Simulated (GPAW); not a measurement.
Entries from a set of simulations; values are calculated unless marked as measured.

**Te K ELNES/XANES of zinc-blende (ZnTe)₁₋ₓ(CdTe)ₓ at x = 0.125 from DFT**

The cell holds 16 atoms: 7 Zn, 8 Te and 1 Cd. Cell: a = 8.699 Å, b = 8.699 Å, c = 8.699 Å, α = 60.0°, β = 60.0°, γ = 60.0°. 16-atom zinc-blende cell, 1 of 8 Zn sites taken by Cd at random, lattice constants typed for the ends and interpolated (Vegard), atoms relaxed.

```
method                        : X-ray absorption from dipole matrix elements to empty bands, plane-wave PAW LDA (and 2 further levels or steps)
program                       : GPAW 26.7.0
settings of one run           : absorber element Te, edge K, core hole XCH, cutoff 400 eV, 3×3×3 k-mesh, smearing width 0.04 eV, charge keyword -1 e, hole distance 8.699 Å, k mesh spectrum 3×3×3, empty bands 237, broadening Gaussian full width 9.89 eV, core width tabulated 9.89 eV
cost                          : 6 runs, 26 min in all on 4 MPI ranks of Arm Neoverse V2, shared host (the runs of this entry)
absorber and edge             : Te K, atom 2 of the ground-state input (counted from 1)
surroundings                  : 4 Zn at 2.66 Å (tetrahedral)
highest intensity below 22 eV : 6.8 eV above the zero, height 1.14
```

The Te K edge of atom 2, with 4 Zn at 2.66 Å (tetrahedral), has its highest intensity of the first 22 eV at 6.8 eV above the zero, 1.1 times the mean level of the first 20 eV (Gaussian full width 9.89 eV). The script folds with a Gaussian, whereas the core hole's own line is a Lorentzian, so the onset is too steep and the first peak too high.

[Logs are printed without paths, hosts, clocks, repeated set-up lines and the standing remarks that a program may print on its own settings, such as how far it seeks lower states.]

[Hosts, paths, dates, database ids (printed as entryN), source tags and the programs' standing remarks are cut or masked in the printed files.]

[Lists of maxima count a maximum above −3 eV only where it reaches 4 % of the highest in the window and stands out from its surroundings by 2 % of it (1.5 % where it reaches 55 %); shoulders and weaker maxima are passed over, and of the rest the first, up to two pre-edge ones and the few strongest are named.]
